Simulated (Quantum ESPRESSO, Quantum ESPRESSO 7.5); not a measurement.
**1T-PtSSe, 1 layer: a series in biaxial strain**

Aim: how the results for 1T-PtSSe, 1 layer change with biaxial strain.

Program: Quantum ESPRESSO 7.5. Level of theory: plane-wave DFT, PBE, GBRV ultrasoft pseudopotentials. Results are calculated unless marked as measured.

### 1. Set-up

The cell holds 3 atoms: 1 Se, 1 Pt and 1 S. Its edges and angles: a = 3.660 Å, b = 3.660 Å, c = 17.122 Å, α = 90.0°, β = 90.0°, γ = 120.0°. It derives from PtSSe. Vacuum lies along c.

Set-up: Cell and atoms are first relaxed; each strained cell is then held and the atoms relax in it. A periodic run with 15 Å of vacuum in the starting cell and a dipole correction gives the vacuum levels, and bands follow along a path. The bands are repeated with spin-orbit coupling and fully relativistic files.

Members -2, -1, 0, 1 and 2 took the same steps and show in the table alone.

This sheet is a model structure: its symmetry is held, and its stability is not tested here.

### 2. Relaxing cell and ions of the reference

What the set-up leaves free in this member is relaxed.

File ref.relax.in:

```
&control
  prefix = 'ref.relax'
  outdir = './out'
  pseudo_dir = './pseudo'
  nstep = 80
  forc_conv_thr = 0.0004
  calculation = 'vc-relax'
  etot_conv_thr = 1e-06
/
&system
  ibrav = 0
  nat = 3
  ntyp = 3
  ecutwfc = 50
  ecutrho = 250
  occupations = 'smearing'
  smearing = 'fd'
  degauss = 0.004
/
&electrons
  conv_thr = 1e-09
  mixing_beta = 0.4
  electron_maxstep = 120
  mixing_mode = 'plain'
/
&ions
/
&cell
  cell_dofree = '2Dxy'
  press_conv_thr = 0.3
/
ATOMIC_SPECIES
  Se  78.9710  se_pbe_v1.uspp.F.UPF
  Pt  195.0840  pt_pbe_v1.4.uspp.F.UPF
  S   32.0600  s_pbe_v1.4.uspp.F.UPF
CELL_PARAMETERS angstrom
  3.66000000000000 0.00000000000000 0.00000000000000
  -1.83000000000000 3.16965297785105 0.00000000000000
  0.00000000000000 0.00000000000000 17.12240764687045
ATOMIC_POSITIONS crystal
  Se  0.666666666700 0.333333333300 0.438022511476
  Pt  0.000000000000 0.000000000000 0.509740255919
  S   0.333333333300 0.666666666700 0.561977488524
K_POINTS automatic
  12 12 1 0 0 0
```

The run is started by

```sh
OMP_NUM_THREADS=1 mpirun -n 4 pw.x -nk 4 -in ref.relax.in > ref.relax.out
```

The log of the run:

```text
Program PWSCF v.7.5 starts
[citation notice left out]

     Parallel version (MPI & OpenMP), running on       4 processor cores
     Number of MPI processes:                 4
     Threads/MPI process:                     1

     MPI processes distributed on     1 nodes
[...]
Current dimensions of program PWSCF are:
     Max number of different atomic species (ntypx) = 10
     Max number of k-points (npk) =  40000
     Max angular momentum in pseudopotentials (lmaxx) =  4
     Message from routine setup:
     using ibrav=0 with symmetry is DISCOURAGED, use correct ibrav instead

     K-points division:     npool     =       4
     Subspace diagonalization in iterative solution of the eigenvalue problem:
     a serial algorithm will be used

     G-vector sticks info
     --------------------
     sticks:   dense  smooth     PW     G-vecs:    dense   smooth      PW
     Sum         823     661    199                89617    64033   10285

     Using Slab Decomposition

     bravais-lattice index     =            0
     lattice parameter (alat)  =       6.9164  a.u.
     unit-cell volume          =    1340.4612 (a.u.)^3
     number of atoms/cell      =            3
     number of atomic types    =            3
     number of electrons       =        28.00
     number of Kohn-Sham states=           18
     kinetic-energy cutoff     =      50.0000  Ry
     charge density cutoff     =     250.0000  Ry
     scf convergence threshold =      1.0E-09
     mixing beta               =       0.4000
     number of iterations used =            8  plain     mixing
     energy convergence thresh.=      1.0E-06
     force convergence thresh. =      4.0E-04
     press convergence thresh. =      3.0E-01
     Exchange-correlation=  SLA  PW   PBX  PBC
                           (   1   4   3   4   0   0   0)
     nstep                     =           80

     celldm(1)=   6.916398  celldm(2)=   0.000000  celldm(3)=   0.000000
     celldm(4)=   0.000000  celldm(5)=   0.000000  celldm(6)=   0.000000

     crystal axes: (cart. coord. in units of alat)
               a(1) = (   1.000000   0.000000   0.000000 )
               a(2) = (  -0.500000   0.866025   0.000000 )
               a(3) = (   0.000000   0.000000   4.678253 )

     reciprocal axes: (cart. coord. in units 2 pi/alat)
               b(1) = (  1.000000  0.577350 -0.000000 )
               b(2) = (  0.000000  1.154701  0.000000 )
               b(3) = (  0.000000 -0.000000  0.213755 )

     PseudoPot. # 1 for Se read from file:
     ./pseudo/se_pbe_v1.uspp.F.UPF
     Pseudo is Ultrasoft + core correction, Zval =  6.0
     Generated by new atomic code, or converted to UPF format
     Using radial grid of  877 points,  6 beta functions with:
                l(1) =   0
                l(2) =   0
                l(3) =   1
                l(4) =   1
                l(5) =   2
                l(6) =   2
     Q(r) pseudized with  8 coefficients,  rinner =    1.300   1.300   1.300
                                                       1.300   1.300

     PseudoPot. # 2 for Pt read from file:
     ./pseudo/pt_pbe_v1.4.uspp.F.UPF
     Pseudo is Ultrasoft + core correction, Zval = 16.0
     Generated by new atomic code, or converted to UPF format
     Using radial grid of  985 points,  6 beta functions with:
                l(1) =   0
                l(2) =   0
                l(3) =   1
                l(4) =   1
                l(5) =   2
                l(6) =   2
     Q(r) pseudized with  8 coefficients,  rinner =    1.300   1.300   1.300
                                                       1.300   1.300

     PseudoPot. # 3 for S  read from file:
     ./pseudo/s_pbe_v1.4.uspp.F.UPF
     Pseudo is Ultrasoft + core correction, Zval =  6.0
     Generated by new atomic code, or converted to UPF format
     Using radial grid of  907 points,  6 beta functions with:
                l(1) =   0
                l(2) =   0
                l(3) =   1
                l(4) =   1
                l(5) =   2
                l(6) =   2
     Q(r) pseudized with  8 coefficients,  rinner =    1.300   1.300   1.300
                                                       1.300   1.300

     atomic species   valence    mass     pseudopotential
     Se                6.00    78.97100     Se( 1.00)
     Pt               16.00   195.08400     Pt( 1.00)
     S                 6.00    32.06000     S ( 1.00)

      6 Sym. Ops. (no inversion) found

   Cartesian axes

     site n.     atom                  positions (alat units)
         1        Se     tau(   1) = (   0.5000000   0.2886751   2.0491803  )
         2        Pt     tau(   2) = (   0.0000000   0.0000000   2.3846941  )
         3        S      tau(   3) = (  -0.0000000   0.5773503   2.6290731  )

     number of k points=    19  Fermi-Dirac smearing, width (Ry)=  0.0040
                       cart. coord. in units 2pi/alat
        k(    1) = (   0.0000000   0.0000000   0.0000000), wk =   0.0138889
        k(    2) = (   0.0000000   0.0962250   0.0000000), wk =   0.0833333
        k(    3) = (   0.0000000   0.1924501   0.0000000), wk =   0.0833333
        k(    4) = (   0.0000000   0.2886751   0.0000000), wk =   0.0833333
        k(    5) = (   0.0000000   0.3849002   0.0000000), wk =   0.0833333
        k(    6) = (   0.0000000   0.4811252   0.0000000), wk =   0.0833333
        k(    7) = (   0.0000000  -0.5773503   0.0000000), wk =   0.0416667
        k(    8) = (   0.0833333   0.1443376   0.0000000), wk =   0.0833333
        k(    9) = (   0.0833333   0.2405626   0.0000000), wk =   0.1666667
        k(   10) = (   0.0833333   0.3367877   0.0000000), wk =   0.1666667
[...]
k(   19) = (   0.3333333   0.5773503   0.0000000), wk =   0.0277778

     Dense  grid:    89617 G-vectors     FFT dimensions: (  36,  36, 180)

     Smooth grid:    64033 G-vectors     FFT dimensions: (  32,  32, 150)

     Estimated max dynamical RAM per process >     155.18 MB

     Estimated total dynamical RAM >     555.09 MB

     Initial potential from superposition of free atoms

     starting charge      27.4999, renormalised to      28.0000

     negative rho (up, down):  1.890E-01 0.000E+00
     Starting wfcs are   20 randomized atomic wfcs

     total cpu time spent up to now is        3.2 secs

     per-process dynamical memory:    79.9 Mb

     Self-consistent Calculation

     iteration #  1     ecut=    50.00 Ry     beta= 0.40
     Davidson diagonalization with overlap
     ethr =  1.00E-02,  avg # of iterations =  5.4

     negative rho (up, down):  1.774E-01 0.000E+00

[...]
per-process dynamical memory:    85.7 Mb

     Self-consistent Calculation

     iteration #  1     ecut=    50.00 Ry     beta= 0.40
     Davidson diagonalization with overlap
     ethr =  1.00E-06,  avg # of iterations = 13.3

     negative rho (up, down):  1.729E-01 0.000E+00

     total cpu time spent up to now is       90.9 secs

     total energy              =    -278.47167429 Ry
     estimated scf accuracy    <       0.00341582 Ry

[...]
iteration # 10     ecut=    50.00 Ry     beta= 0.40
[...]
negative rho (up, down):  1.728E-01 0.000E+00

[...]
End of self-consistent calculation

[...]
the Fermi energy is    -0.6668 ev

!    total energy              =    -278.47274692 Ry
     estimated scf accuracy    <          5.6E-10 Ry
     smearing contrib. (-TS)   =      -0.00000007 Ry
     internal energy E=F+TS    =    -278.47274685 Ry

     The total energy is F=E-TS. E is the sum of the following terms:
     one-electron contribution =    -876.73944555 Ry
     hartree contribution      =     441.76087485 Ry
     xc contribution           =     -94.98253057 Ry
     ewald contribution        =     251.48835443 Ry

     convergence has been achieved in  10 iterations

     negative rho (up, down):  1.728E-01 0.000E+00

     Forces acting on atoms (cartesian axes, Ry/au):

     atom    1 type  1   force =    -0.00000000    0.00000000   -0.02440115
     atom    2 type  2   force =     0.00000000   -0.00000000    0.00122357
     atom    3 type  3   force =     0.00000000    0.00000000    0.02317758

     Total force =     0.033677     Total SCF correction =     0.000059

     Computing stress (Cartesian axis) and pressure

     negative rho (up, down):  1.728E-01 0.000E+00
          total   stress  (Ry/bohr**3)                   (kbar)     P=        4.02
   0.00000317   0.00000000   0.00000000            0.47        0.00        0.00
  -0.00000000   0.00000317  -0.00000000           -0.00        0.47       -0.00
   0.00000000  -0.00000000   0.00007556            0.00       -0.00       11.12

     Energy error            =      1.4E-02 Ry
     Gradient error          =      2.4E-02 Ry/Bohr
     Cell gradient error     =      4.7E-01 kbar

     number of scf cycles    =   3
     number of bfgs steps    =   2

     enthalpy           old  =    -278.4588520983 Ry
     enthalpy           new  =    -278.4727469178 Ry

     CASE: enthalpy          _new < enthalpy          _old

     new trust radius        =       0.0620978486 bohr
     new conv_thr            =       0.0000000006 Ry

     new unit-cell volume =   1391.62502 a.u.^3 (   206.21755 Ang^3 )
     density =      2.46495 g/cm^3

CELL_PARAMETERS (angstrom)
   3.729194904   0.000000000   0.000000000
  -1.864597452   3.229577523   0.000000000
   0.000000000   0.000000000  17.122407647

ATOMIC_POSITIONS (crystal)
Se               0.6666666667        0.3333333333        0.4314383459
Pt              -0.0000000000       -0.0000000000        0.5053105143
S                0.3333333333        0.6666666667        0.5729913957

[...]
NEW-OLD atomic charge density approx. for the potential
     New effective cutoffs (rho, wfc):  249.11   49.95

     negative rho (up, down):  1.727E-01 0.000E+00

     total cpu time spent up to now is      122.4 secs

     per-process dynamical memory:    85.7 Mb

[...]
!    total energy              =    -278.47441306 Ry
[...]
Total force =     0.014072     Total SCF correction =     0.000034
[...]
number of bfgs steps    =   3
[...]
new trust radius        =       0.0277385281 bohr
[...]
!    total energy              =    -278.47487677 Ry
[...]
Total force =     0.006768     Total SCF correction =     0.000005
[...]
number of bfgs steps    =   4
[...]
new trust radius        =       0.0305123809 bohr
[...]
!    total energy              =    -278.47540161 Ry
[...]
Total force =     0.001538     Total SCF correction =     0.000008
[...]
number of bfgs steps    =   5
[...]
new trust radius        =       0.0457685713 bohr
[...]
!    total energy              =    -278.47611894 Ry
[...]
Total force =     0.007867     Total SCF correction =     0.000029
[...]
number of bfgs steps    =   6
[...]
new trust radius        =       0.0485493126 bohr
[...]
!    total energy              =    -278.47654005 Ry
[...]
Total force =     0.009167     Total SCF correction =     0.000024
[...]
number of bfgs steps    =   7
[...]
new trust radius        =       0.0213432664 bohr
[...]
!    total energy              =    -278.47667780 Ry
[...]
Total force =     0.005145     Total SCF correction =     0.000016
[...]
number of bfgs steps    =   8
[...]
new trust radius        =       0.0077255144 bohr
[...]
!    total energy              =    -278.47670800 Ry
[...]
Total force =     0.001277     Total SCF correction =     0.000035
[...]
number of bfgs steps    =   9
[...]
new trust radius        =       0.0023753444 bohr
[...]
Self-consistent Calculation

     iteration #  1     ecut=    50.00 Ry     beta= 0.40
     Davidson diagonalization with overlap
     ethr =  1.00E-06,  avg # of iterations =  3.0

     Threshold (ethr) on eigenvalues was too large:
     Diagonalizing with lowered threshold

     Davidson diagonalization with overlap
     ethr =  4.12E-09,  avg # of iterations =  3.9

     negative rho (up, down):  1.735E-01 0.000E+00

     total cpu time spent up to now is      354.2 secs

     total energy              =    -278.47670960 Ry
     estimated scf accuracy    <       0.00000109 Ry

[...]
iteration #  8     ecut=    50.00 Ry     beta= 0.40
[...]
negative rho (up, down):  1.735E-01 0.000E+00

[...]
End of self-consistent calculation

          k = 0.0000 0.0000 0.0000 (  8011 PWs)   bands (ev):

   -54.1035 -54.1035 -54.0202 -15.3317 -13.2995  -6.6105  -6.6105  -6.4033
    -4.1635  -4.1635  -2.4661  -1.8818  -1.4774  -1.4774   1.7192   1.7192
     3.4326   4.2325

          k = 0.0000 0.0963 0.0000 (  8021 PWs)   bands (ev):

   -54.1045 -54.1038 -54.0201 -15.2533 -13.3100  -6.6233  -6.5613  -6.3174
    -4.2781  -4.2254  -2.7046  -1.8668  -1.4578  -1.3814   1.2622   1.6051
     3.6352   4.3853

          k = 0.0000 0.1926 0.0000 (  7999 PWs)   bands (ev):

   -54.1071 -54.1044 -54.0197 -15.0284 -13.3395  -6.6150  -6.4294  -6.1013
    -4.6791  -4.3525  -3.1750  -1.7143  -1.4903  -1.3324   0.4762   1.3948
     4.0890   4.6912

          k = 0.0000 0.2888 0.0000 (  7973 PWs)   bands (ev):

   -54.1107 -54.1053 -54.0192 -14.6910 -13.3805  -6.5671  -6.2659  -5.8911
    -5.2311  -4.4175  -3.4496  -1.9096  -1.7313  -1.4836   0.1976   1.2978
     4.4553   4.7469

          k = 0.0000 0.3851 0.0000 (  8010 PWs)   bands (ev):

   -54.1143 -54.1063 -54.0187 -14.3096 -13.4185  -6.7678  -6.1452  -5.9414
    -5.1534  -4.2983  -3.5254  -2.6236  -2.1979  -1.8175   0.5668   1.3459
     3.9860   5.3530

          k = 0.0000 0.4814 0.0000 (  8032 PWs)   bands (ev):

   -54.1170 -54.1069 -54.0183 -13.9993 -13.4337  -7.2688  -6.0984  -5.6475
    -4.9363  -3.9608  -3.4499  -3.2684  -2.7745  -2.2934   1.0118   1.4331
     3.7514   5.3193

[...]
-54.1161 -54.1090 -54.0182 -13.8980 -13.4260  -7.0276
[key lines of the parts left out:]
total energy              =    -278.47670992 Ry
the Fermi energy is    -0.5236 ev
convergence has been achieved in   8 iterations
```

The job ended after 7.6 min (4 MPI ranks of Arm Neoverse N1, shared host; peak memory 0.7 GiB; 30 min of CPU time).

Step by step:

```tsv
step	energy less that of the first step (eV)	largest force (eV/Å)	volume (Å³)
1	0.0000	3.6029	198.64
2	-0.3984	2.0427	202.23
3	-0.5875	0.6274	205.50
4	-0.6102	0.2954	206.22
5	-0.6165	0.1359	205.85
6	-0.6236	0.0313	204.79
7	-0.6334	0.1639	202.28
8	-0.6391	0.1811	199.63
9	-0.6410	0.0952	198.47
10	-0.6414	0.0268	198.30
11	-0.6414	0.0046	198.40
12	-0.6414	0.0009	198.42
13	-0.6414	0.0009	198.42
```

```tsv
cell as run	before	after	change
a (Å)	3.660	3.658	-0.1 %
b (Å)	3.660	3.658	-0.1 %
```

The atoms that moved most (Å, along periodic axes as changes of fractional coordinates times the final cell, across vacuum about the mean position):

```tsv
atom	dx	dy	dz	length
S3	0.000	0.000	0.243	0.243
Se1	0.000	0.000	-0.176	0.176
Pt2	0.000	0.000	-0.068	0.068
```

The relaxed structure:

```cif
data_structure
_symmetry_space_group_name_H-M 'P 1'
_symmetry_Int_Tables_number 1
_cell_length_a 3.6580
_cell_length_b 3.6580
_cell_length_c 17.1224
_cell_angle_alpha 90.000
_cell_angle_beta 90.000
_cell_angle_gamma 120.000
_cell_volume 198.42
loop_
_atom_site_label
_atom_site_type_symbol
_atom_site_fract_x
_atom_site_fract_y
_atom_site_fract_z
_atom_site_occupancy
Se1 Se 0.66667 0.33333 0.42776 1
Pt2 Pt 0.00000 0.00000 0.50579 1
S3 S 0.33333 0.66667 0.57618 1
```

 The last row is no step: it is a fresh SCF in the final cell with a new plane-wave basis, +0 meV from the row before.

Read from the output:

| Property | Result |
| --- | --- |
| free energy | -3788.8686 eV |
| Fermi energy | -0.5282 eV |

(Part 1 of 9 ends here.)

[Logs are printed without paths, hosts, clocks, repeated set-up lines and the standing remarks that a program may print on its own settings, such as how far it seeks lower states.]

[Hosts, paths, dates, database ids (printed as entryN), source tags and the programs' standing remarks are cut or masked in the printed files.]

[Maps of the electrostatic potential energy from the unnamed code leave out the sawtooth potential of an applied field or a dipole correction, so their vacuum need not be flat; planar profiles and work functions include it.]
